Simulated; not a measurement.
Computed results, one entry a study.

```
4-layer 1T-ZrSSe (AA) in a perpendicular field
1.0
     3.68954    0.00000    0.00000
    -1.84477    3.19523    0.00000
     0.00000    0.00000   38.74106
Se Zr S
4 4 4
Direct
  0.66667 0.33333 0.23231
  0.66667 0.33333 0.38467
  0.66667 0.33333 0.53665
  0.66667 0.33333 0.68883
  0.00000 0.00000 0.27494
  0.00000 0.00000 0.42715
  0.00000 0.00000 0.57913
  0.00000 0.00000 0.73135
  0.33333 0.66667 0.31121
  0.33333 0.66667 0.46343
  0.33333 0.66667 0.61541
  0.33333 0.66667 0.76769
# method: plane-wave DFT, PBE-D3(BJ), built-in PAW (set soft_1); PAW set soft_1 (and 1 further level or step)
# program: unnamed code
# settings of one run: cutoff 420 eV, 12×12×1 k-mesh, smearing width 0.02585 eV, 4 layers, stack 4-layer 1T-ZrSSe (AA), PAW set soft 1
# cost: 6 runs, 18 min in all on 4 threads of Arm Neoverse V1, shared host (the runs of this entry)
# notes: The program’s warnings: xc potential rough in thin density. Semilocal functionals give gaps that are too small, and excitons are not included. Spin-orbit coupling is left out.
# gap without field: 0.460 eV
# ionisation energy, upper face: 5.73 eV
# electron affinity, upper face: 5.27 eV
# step between the vacuum levels: -0.0326 eV
# equivalent conductor thickness, atoms held: 20.3 Å
```

[Logs are printed without paths, hosts, clocks, repeated set-up lines and the standing remarks that a program may print on its own settings, such as how far it seeks lower states.]

[Hosts, paths, dates, database ids (printed as entryN), source tags and the programs' standing remarks are cut or masked in the printed files.]

[Maps of the electrostatic potential energy from the program leave out the sawtooth potential of an applied field or a dipole correction, so their vacuum need not be flat; planar profiles and work functions include it.]
